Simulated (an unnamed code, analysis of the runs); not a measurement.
# linear As chain: one bond drawn out, part 3 of 4

Wanted: the passage from contact to tunnelling in a linear As chain.

unnamed code; DFT PBE, plane waves, PAW; relaxation of a chain's period (the session's first sound run).

So far, transmission at the energy nearest the Fermi level, one spin: step 4 (the open system, stretch of the bond -0.2 Å) 2.91; step 5 (stretch of the bond 0.3 Å) 2.77; step 7 (stretch of the bond 0.7 Å) 1.86.

### 8. Transmission between the leads, stretch of the bond 1.2 Å

Level of this step: DFT PBE, plane waves, PAW; transmission of a junction in a chain (unnamed code).

The bond is now opened by 1.2 Å, the other bonds kept.

The cell differs from the one that the last finished run ended in (c 33.279 → 33.779 Å).

Input file input.yaml:

```yaml
crystal:
  lattice:
    - [7.5, 0.0, 0.0]
    - [0.0, 7.5, 0.0]
    - [0.0, 0.0, 33.778866525]
  atoms:
    - { symbol: As, position: [0.5, 0.5, 0.0] }
    - { symbol: As, position: [0.5, 0.5, 0.068891059] }
    - { symbol: As, position: [0.5, 0.5, 0.137782118] }
    - { symbol: As, position: [0.5, 0.5, 0.206673178] }
    - { symbol: As, position: [0.5, 0.5, 0.275564237] }
    - { symbol: As, position: [0.5, 0.5, 0.344455296] }
    - { symbol: As, position: [0.5, 0.5, 0.413346355] }
    - { symbol: As, position: [0.5, 0.5, 0.517762585] }
    - { symbol: As, position: [0.5, 0.5, 0.586653645] }
    - { symbol: As, position: [0.5, 0.5, 0.655544704] }
    - { symbol: As, position: [0.5, 0.5, 0.724435763] }
    - { symbol: As, position: [0.5, 0.5, 0.793326822] }
    - { symbol: As, position: [0.5, 0.5, 0.862217882] }
    - { symbol: As, position: [0.5, 0.5, 0.931108941] }
kpoints:
  mp_grid: { grid: [1, 1, 4] }
scf:
  occupations: { method: fermi_dirac, width: 0.05 }
hamiltonian:
  xc: pbe
output:
  transmission:
    e_range: [-2, 2]
    de: 0.035
    kmesh: [1, 1]
    reduced_basis: true
    leads: [[13, 0]]
  dos: { projected: true, e_range: [-4, 3] }
  write_potential: true
  write_density: true
  volumetric_format: npy
```

Launch:

```console
> dft run input.yaml --threads 4 --pin off --max-ram 8192MiB --backend cpu --events-out ev --progress --plain --runs-dir out
```

Numbers of over 12 decimals in the logs are rounded to 6 here.

The program printed:

```text
[...]
Crystal: 14 atoms, lattice volume = 1900.061 Å³
Basis set: ecut = 420 eV, 37177 PW (Γ)
Bands: 126, of which v1, the nominal top of the filled ones, is band 105 counted from 1 (104 counted from 0)
Symmetry: 16 space group operations
[...]
k-points: 3 of 4
[...]
basis      : 497 plane waves across, 42 finite elements along
  points     : 1, standing for a mesh of 1 x 1
[...]
filled         : 3.4 meV under the level at which it is neutral
    channels       : 3.000000e0 a spin
[...]
junction   : crystal 0 to crystal 0, -0.47 to 30.99 Å
    transmission   : 7.467383e-1 a spin
[...]
conductance    : 1.0247e14 S/m² at 300 K (1.0245e14 on every other energy)
[...]
resistance     : 7.3386e-3 Ω µm² beyond half of each lead's own
[key lines of the parts left out:]
SCF converged after 8 iterations
Free energy (F): -67969.990112 eV
Fermi energy:    -2.762688 eV
```

The job ended after 13 s (4 threads of AMD EPYC 9R45, shared host; peak memory 3.5 GiB).

Transmission, one spin against energy, zero at the Fermi level:

energy (eV), transmission, one spin and a bar from the least value:
```
   -2.000      0.257 
   -1.895      0.272 #
   -1.790      0.287 ##
   -1.685      0.302 ###
   -1.615      0.313 ###
   -1.510      0.333 #####
   -1.405      0.355 ######
   -1.300      0.373 #######
   -1.195      0.383 ########
   -1.090      0.386 ########
   -0.985      0.389 ########
   -0.915      0.392 ########
   -0.810      0.403 #########
   -0.705      0.421 ##########
   -0.600      0.450 ############
   -0.495      0.494 ##############
   -0.390      0.552 ##################
   -0.285      0.622 ######################
   -0.215      0.669 #########################
   -0.110      0.723 #############################
   -0.005      0.747 ##############################
    0.030      0.747 ##############################
    0.100      0.739 ##############################
    0.205      0.713 ############################
    0.310      0.684 ##########################
    0.415      0.660 #########################
    0.485      0.649 ########################
    0.590      0.640 #######################
    0.695      0.640 #######################
    0.800      0.647 ########################
    0.905      0.658 #########################
    1.010      0.672 #########################
    1.115      0.684 ##########################
    1.185      0.690 ###########################
    1.290      0.695 ###########################
    1.325      0.695 ###########################
    1.395      0.693 ###########################
    1.500      0.688 ##########################
    1.605      0.680 ##########################
    1.710      0.672 #########################
    1.815      0.665 #########################
    1.885      0.661 #########################
```

The conductance is 0.744 G₀, with 3 channels a spin open in the lead. The conductance is 0.40 times that of the last run that gave one. The lead's Hamiltonian steps by 68.9 meV, which the program calls too much for a lead.

### 9. Transmission between the leads, stretch of the bond 1.8 Å

The bond is now opened by 1.8 Å, the other bonds kept.

The cell differs from the one that the last finished run ended in (c 33.779 → 34.379 Å).

Input file input.yaml:

```yaml
crystal:
  lattice:
    - [7.5, 0.0, 0.0]
    - [0.0, 7.5, 0.0]
    - [0.0, 0.0, 34.378866525]
  atoms:
    - { symbol: As, position: [0.5, 0.5, 0.0] }
    - { symbol: As, position: [0.5, 0.5, 0.067688732] }
    - { symbol: As, position: [0.5, 0.5, 0.135377465] }
    - { symbol: As, position: [0.5, 0.5, 0.203066197] }
    - { symbol: As, position: [0.5, 0.5, 0.270754929] }
    - { symbol: As, position: [0.5, 0.5, 0.338443662] }
    - { symbol: As, position: [0.5, 0.5, 0.406132394] }
    - { symbol: As, position: [0.5, 0.5, 0.526178874] }
    - { symbol: As, position: [0.5, 0.5, 0.593867606] }
    - { symbol: As, position: [0.5, 0.5, 0.661556338] }
    - { symbol: As, position: [0.5, 0.5, 0.729245071] }
    - { symbol: As, position: [0.5, 0.5, 0.796933803] }
    - { symbol: As, position: [0.5, 0.5, 0.864622535] }
    - { symbol: As, position: [0.5, 0.5, 0.932311268] }
kpoints:
  mp_grid: { grid: [1, 1, 4] }
scf:
  occupations: { method: fermi_dirac, width: 0.05 }
hamiltonian:
  xc: pbe
output:
  transmission:
    e_range: [-2, 2]
    de: 0.035
    kmesh: [1, 1]
    reduced_basis: true
    leads: [[13, 0]]
  dos: { projected: true, e_range: [-4, 3] }
  write_potential: true
  write_density: true
  volumetric_format: npy
  elf: true
```

The program printed:

```text
[...]
Crystal: 14 atoms, lattice volume = 1933.811 Å³
Basis set: ecut = 420 eV, 37779 PW (Γ)
Bands: 126, of which v1, the nominal top of the filled ones, is band 105 counted from 1 (104 counted from 0)
Symmetry: 16 space group operations
[...]
k-points: 3 of 4
[...]
basis      : 497 plane waves across, 43 finite elements along
  points     : 1, standing for a mesh of 1 x 1
[...]
filled         : 0.4 meV over the level at which it is neutral
    channels       : 3.000000e0 a spin
[...]
junction   : crystal 0 to crystal 0, -0.47 to 31.59 Å
    transmission   : 1.917482e-1 a spin
[...]
conductance    : 2.6339e13 S/m² at 300 K (2.6336e13 on every other energy)
[...]
resistance     : 3.5546e-2 Ω µm² beyond half of each lead's own
[key lines of the parts left out:]
SCF converged after 8 iterations
Free energy (F): -67969.916959 eV
Fermi energy:    -2.789445 eV
```

Elapsed: 12 s, on 4 threads; peak memory 3.6 GiB; 46 s of CPU time.

Transmission, one spin against energy, zero at the Fermi level:

| energy (eV) | transmission, one spin |
| --- | --- |
| -2.00 | 0.0572 |
| -1.90 | 0.0608 |
| -1.79 | 0.0642 |
| -1.69 | 0.0679 |
| -1.58 | 0.0721 |
| -1.48 | 0.0771 |
| -1.37 | 0.0823 |
| -1.23 | 0.0878 |
| -1.12 | 0.0905 |
| -1.02 | 0.0929 |
| -0.92 | 0.0958 |
| -0.81 | 0.0999 |
| -0.70 | 0.105 |
| -0.60 | 0.113 |
| -0.49 | 0.124 |
| -0.39 | 0.138 |
| -0.28 | 0.155 |
| -0.18 | 0.173 |
| -0.07 | 0.187 |
| -0.01 | 0.192 |
| 0.07 | 0.193 |
| 0.17 | 0.191 |
| 0.28 | 0.187 |
| 0.38 | 0.184 |
| 0.48 | 0.183 |
| 0.59 | 0.184 |
| 0.69 | 0.187 |
| 0.80 | 0.191 |
| 0.91 | 0.198 |
| 1.01 | 0.204 |
| 1.11 | 0.211 |
| 1.22 | 0.217 |
| 1.36 | 0.223 |
| 1.47 | 0.226 |
| 1.57 | 0.228 |
| 1.68 | 0.231 |
| 1.78 | 0.234 |
| 1.89 | 0.238 |
| 1.99 | 0.243 |

The conductance is 0.191 G₀, with 3 channels a spin open in the lead. The conductance is 0.26 times that of the last run that gave one. The lead's Hamiltonian steps by 72.8 meV, which the program calls too much for a lead.

### 10. Landauer integrals

This step: Landauer integrals over the computed T(E), interpolated linearly between its energies (analysis of the runs above).

This step gave:

| Item | Value |
| --- | --- |
| conductance at 300 K, interpolated from T(E) | 0.1911 G₀ |
| thermopower at 300 K | -1.648 μV/K |
| Lorenz number over L0 | 0.9877 |

T(E) held rigid; rough near sharp steps of T(E). Conductance at 300 K against shift of the leads' level:

shift of the leads' level (eV), conductance at 300 K (G₀) and a bar from the least value:
```
    -1.65      0.069 
    -1.55      0.074 #
    -1.40      0.081 ##
    -1.30      0.085 ###
    -1.20      0.089 ####
    -1.10      0.091 ####
    -0.95      0.095 #####
    -0.85      0.098 #####
    -0.75      0.103 ######
    -0.65      0.109 #######
    -0.50      0.124 ##########
    -0.40      0.137 #############
    -0.30      0.153 ################
    -0.15      0.177 ####################
    -0.05      0.188 ######################
     0.05      0.192 #######################
     0.15      0.191 #######################
     0.30      0.186 ######################
     0.40      0.184 #####################
     0.50      0.183 #####################
     0.65      0.185 ######################
     0.75      0.189 ######################
     0.85      0.194 #######################
     0.95      0.201 ########################
     1.10      0.210 ##########################
     1.20      0.216 ###########################
     1.30      0.220 ############################
     1.40      0.224 #############################
     1.55      0.228 ##############################
     1.65      0.230 ##############################
```

T(E) held rigid; rough near sharp steps of T(E). Table of thermopower at 300 K by shift of the leads' level:

shift of the leads' level (eV), thermopower at 300 K (μV/K) and a bar from the least value:
```
    -1.65      -4.20 ############
    -1.55      -4.56 ###########
    -1.40      -4.28 ############
    -1.30      -3.36 ###############
    -1.20      -2.39 ##################
    -1.10      -1.91 ####################
    -0.95      -2.29 ##################
    -0.85      -3.01 ################
    -0.75      -3.92 #############
    -0.65      -5.02 ##########
    -0.50      -6.89 ####
    -0.40      -7.89 
    -0.30      -8.03 
    -0.15      -5.71 #######
    -0.05      -2.99 ################
     0.05      -0.49 ########################
     0.15       1.00 #############################
     0.30       1.29 ##############################
     0.40       0.71 ############################
     0.50      -0.07 ##########################
     0.65      -1.20 ######################
     0.75      -1.78 ####################
     0.85      -2.17 ###################
     0.95      -2.33 ##################
     1.10      -2.11 ###################
     1.20      -1.74 ####################
     1.30      -1.33 ######################
     1.40      -1.00 #######################
     1.55      -0.79 #######################
     1.65      -0.85 #######################
```

The two levels move by half the bias each and T(E) is held rigid. Current from the zero-bias T(E) against bias:

| bias (V) | current from the zero-bias T(E) (μA) |
| --- | --- |
| 0.000 | 0 |
| 0.100 | 1.48 |
| 0.200 | 2.95 |
| 0.300 | 4.39 |
| 0.400 | 5.80 |
| 0.500 | 7.17 |
| 0.600 | 8.51 |
| 0.700 | 9.80 |
| 0.800 | 11.1 |
| 0.900 | 12.3 |
| 1.000 | 13.5 |
| 1.100 | 14.7 |
| 1.200 | 15.8 |
| 1.300 | 17.0 |
| 1.400 | 18.1 |
| 1.500 | 19.2 |
| 1.600 | 20.4 |
| 1.700 | 21.5 |
| 1.800 | 22.6 |
| 1.900 | 23.8 |
| 2.000 | 24.9 |

The thermopower is -1.65 μV/K. The Lorenz ratio is 0.99, where the Wiedemann-Franz law gives 1. Moving the level by up to 0.1 eV either way gives -4.4 to 0.40 μV/K.

### 11. The open system, stretch of the bond 2.5 Å

This step: DFT PBE, plane waves, PAW; transmission of a junction in a chain (unnamed code).

The bond is now opened by 2.5 Å, the other bonds kept.

The cell differs from the one that the last finished run ended in (c 34.379 → 35.079 Å).

Input file input.yaml:

```yaml
crystal:
  lattice:
    - [7.5, 0.0, 0.0]
    - [0.0, 7.5, 0.0]
    - [0.0, 0.0, 35.078866525]
  atoms:
    - { symbol: As, position: [0.5, 0.5, 0.0] }
    - { symbol: As, position: [0.5, 0.5, 0.066338001] }
    - { symbol: As, position: [0.5, 0.5, 0.132676003] }
    - { symbol: As, position: [0.5, 0.5, 0.199014004] }
    - { symbol: As, position: [0.5, 0.5, 0.265352005] }
    - { symbol: As, position: [0.5, 0.5, 0.331690007] }
    - { symbol: As, position: [0.5, 0.5, 0.398028008] }
    - { symbol: As, position: [0.5, 0.5, 0.535633991] }
    - { symbol: As, position: [0.5, 0.5, 0.601971992] }
    - { symbol: As, position: [0.5, 0.5, 0.668309993] }
    - { symbol: As, position: [0.5, 0.5, 0.734647995] }
    - { symbol: As, position: [0.5, 0.5, 0.800985996] }
    - { symbol: As, position: [0.5, 0.5, 0.867323997] }
    - { symbol: As, position: [0.5, 0.5, 0.933661999] }
kpoints:
  mp_grid: { grid: [1, 1, 4] }
scf:
  occupations: { method: fermi_dirac, width: 0.05 }
hamiltonian:
  xc: pbe
output:
  transmission:
    e_range: [-2, 2]
    de: 0.035
    kmesh: [1, 1]
    reduced_basis: true
    leads: [[13, 0]]
  dos: { projected: true, e_range: [-4, 3] }
  write_potential: true
  write_density: true
  volumetric_format: npy
```

The program printed:

```text
[...]
Crystal: 14 atoms, lattice volume = 1973.186 Å³
Basis set: ecut = 420 eV, 38605 PW (Γ)
Bands: 126, of which v1, the nominal top of the filled ones, is band 105 counted from 1 (104 counted from 0)
Symmetry: 16 space group operations
[...]
k-points: 3 of 4
[...]
basis      : 497 plane waves across, 44 finite elements along
  points     : 1, standing for a mesh of 1 x 1
[...]
filled         : 0.7 meV over the level at which it is neutral
    channels       : 3.000000e0 a spin
[...]
junction   : crystal 0 to crystal 0, -0.47 to 32.29 Å
    transmission   : 3.589716e-2 a spin
[...]
conductance    : 4.9403e12 S/m² at 300 K (4.9407e12 on every other energy)
[...]
resistance     : 2.0000e-1 Ω µm² beyond half of each lead's own
[key lines of the parts left out:]
SCF converged after 8 iterations
Free energy (F): -67969.889681 eV
Fermi energy:    -2.824762 eV
```

Run time: 12 s. Hardware: 4 threads; peak memory 3.6 GiB.

The conductance is 0.0359 G₀, with 3 channels a spin open in the lead. The conductance is 0.19 times that of the last run that gave one. The lead's Hamiltonian steps by 73.8 meV, which the program calls too much for a lead. The largest term of the program's error estimate is 6 %.

### 12. Transmission, stretch of the bond 3.3 Å

The bond is now opened by 3.3 Å, the other bonds kept.

The cell differs from the one that the last finished run ended in (c 35.079 → 35.879 Å).

input.yaml, the sections that differ from step 11:

```yaml
crystal:
  lattice:
    - [7.5, 0.0, 0.0]
    - [0.0, 7.5, 0.0]
    - [0.0, 0.0, 35.878866525]
  atoms:
    - { symbol: As, position: [0.5, 0.5, 0.0] }
    - { symbol: As, position: [0.5, 0.5, 0.064858846] }
    - { symbol: As, position: [0.5, 0.5, 0.129717693] }
    - { symbol: As, position: [0.5, 0.5, 0.194576539] }
    - { symbol: As, position: [0.5, 0.5, 0.259435386] }
    - { symbol: As, position: [0.5, 0.5, 0.324294232] }
    - { symbol: As, position: [0.5, 0.5, 0.389153079] }
    - { symbol: As, position: [0.5, 0.5, 0.545988075] }
    - { symbol: As, position: [0.5, 0.5, 0.610846921] }
    - { symbol: As, position: [0.5, 0.5, 0.675705768] }
    - { symbol: As, position: [0.5, 0.5, 0.740564614] }
    - { symbol: As, position: [0.5, 0.5, 0.805423461] }
    - { symbol: As, position: [0.5, 0.5, 0.870282307] }
    - { symbol: As, position: [0.5, 0.5, 0.935141154] }
# kpoints, scf, hamiltonian, output: as in step 11
```

The program printed:

```text
[...]
Crystal: 14 atoms, lattice volume = 2018.186 Å³
Basis set: ecut = 420 eV, 39455 PW (Γ)
Bands: 126, of which v1, the nominal top of the filled ones, is band 105 counted from 1 (104 counted from 0)
Symmetry: 16 space group operations
[...]
k-points: 3 of 4
[...]
basis      : 497 plane waves across, 45 finite elements along
  points     : 1, standing for a mesh of 1 x 1
[...]
filled         : 0.5 meV over the level at which it is neutral
    channels       : 3.000000e0 a spin
[...]
junction   : crystal 0 to crystal 0, -0.47 to 33.09 Å
    transmission   : 5.274017e-3 a spin
[...]
conductance    : 7.2742e11 S/m² at 300 K (7.2762e11 on every other energy)
[...]
resistance     : 1.3723e0 Ω µm² beyond half of each lead's own
[key lines of the parts left out:]
SCF converged after 8 iterations
Free energy (F): -67969.880612 eV
Fermi energy:    -2.866309 eV
```

It took 13 s on 4 threads; peak memory 3.7 GiB.

Transmission, one spin against energy, zero at the Fermi level:

| energy (eV) | transmission, one spin |
| --- | --- |
| -2.000 | 9.8e-4 |
| -1.895 | 0.00106 |
| -1.790 | 0.00115 |
| -1.685 | 0.00124 |
| -1.615 | 0.00132 |
| -1.510 | 0.00143 |
| -1.405 | 0.00157 |
| -1.300 | 0.00170 |
| -1.195 | 0.00184 |
| -1.090 | 0.00197 |
| -0.985 | 0.00212 |
| -0.915 | 0.00223 |
| -0.810 | 0.00241 |
| -0.705 | 0.00263 |
| -0.600 | 0.00289 |
| -0.495 | 0.00320 |
| -0.390 | 0.00359 |
| -0.285 | 0.00405 |
| -0.215 | 0.00438 |
| -0.110 | 0.00487 |
| -0.005 | 0.00527 |
| 0.100 | 0.00558 |
| 0.205 | 0.00583 |
| 0.310 | 0.00609 |
| 0.415 | 0.00638 |
| 0.485 | 0.00661 |
| 0.590 | 0.00701 |
| 0.695 | 0.00748 |
| 0.800 | 0.00803 |
| 0.905 | 0.00864 |
| 1.010 | 0.00933 |
| 1.115 | 0.0101 |
| 1.185 | 0.0106 |
| 1.290 | 0.0114 |
| 1.395 | 0.0123 |
| 1.500 | 0.0133 |
| 1.605 | 0.0144 |
| 1.710 | 0.0156 |
| 1.815 | 0.0171 |
| 1.885 | 0.0181 |

The conductance is 0.00528 G₀, with 3 channels a spin open in the lead. The conductance is 0.15 times that of the last run that gave one. The lead's Hamiltonian steps by 73.9 meV, which the program calls too much for a lead. The largest term of the program's error estimate is 9 %.

### 13. The open system, stretch of the bond 4.2 Å

The bond is now opened by 4.2 Å, the other bonds kept.

The cell differs from the one that the last finished run ended in (c 35.879 → 36.779 Å).

input.yaml, the sections that differ from step 12:

```yaml
crystal:
  lattice:
    - [7.5, 0.0, 0.0]
    - [0.0, 7.5, 0.0]
    - [0.0, 0.0, 36.778866525]
  atoms:
    - { symbol: As, position: [0.5, 0.5, 0.0] }
    - { symbol: As, position: [0.5, 0.5, 0.063271713] }
    - { symbol: As, position: [0.5, 0.5, 0.126543426] }
    - { symbol: As, position: [0.5, 0.5, 0.18981514] }
    - { symbol: As, position: [0.5, 0.5, 0.253086853] }
    - { symbol: As, position: [0.5, 0.5, 0.316358566] }
    - { symbol: As, position: [0.5, 0.5, 0.379630279] }
    - { symbol: As, position: [0.5, 0.5, 0.557098008] }
    - { symbol: As, position: [0.5, 0.5, 0.620369721] }
    - { symbol: As, position: [0.5, 0.5, 0.683641434] }
    - { symbol: As, position: [0.5, 0.5, 0.746913147] }
    - { symbol: As, position: [0.5, 0.5, 0.81018486] }
    - { symbol: As, position: [0.5, 0.5, 0.873456574] }
    - { symbol: As, position: [0.5, 0.5, 0.936728287] }
# kpoints, scf, hamiltonian, output: as in step 12
```

The program printed:

```text
[...]
Crystal: 14 atoms, lattice volume = 2068.811 Å³
Basis set: ecut = 420 eV, 40507 PW (Γ)
Bands: 126, of which v1, the nominal top of the filled ones, is band 105 counted from 1 (104 counted from 0)
Symmetry: 16 space group operations
[...]
k-points: 3 of 4
[...]
basis      : 497 plane waves across, 46 finite elements along
  points     : 1, standing for a mesh of 1 x 1
[...]
filled         : 0.3 meV over the level at which it is neutral
    channels       : 3.000000e0 a spin
[...]
junction   : crystal 0 to crystal 0, -0.47 to 33.99 Å
    transmission   : 6.091761e-4 a spin
[...]
conductance    : 8.4217e10 S/m² at 300 K (8.4258e10 on every other energy)
[...]
resistance     : 1.1872e1 Ω µm² beyond half of each lead's own
[key lines of the parts left out:]
SCF converged after 8 iterations
Free energy (F): -67969.877874 eV
Fermi energy:    -2.912346 eV
```

Wall time 13 s (4 threads); peak memory 3.8 GiB; 49 s of CPU time.

The conductance is 6.1e-4 G₀, with 3 channels a spin open in the lead. The conductance is 0.12 times that of the last run that gave one. The lead's Hamiltonian steps by 73.9 meV, which the program calls too much for a lead. The largest term of the program's error estimate is 13 %.

[end of part 3 of 4]

[Logs are printed without paths, hosts, clocks, repeated set-up lines and the standing remarks that a program may print on its own settings, such as how far it seeks lower states.]

[Hosts, paths, dates, database ids (printed as entryN), source tags and the programs' standing remarks are cut or masked in the printed files.]
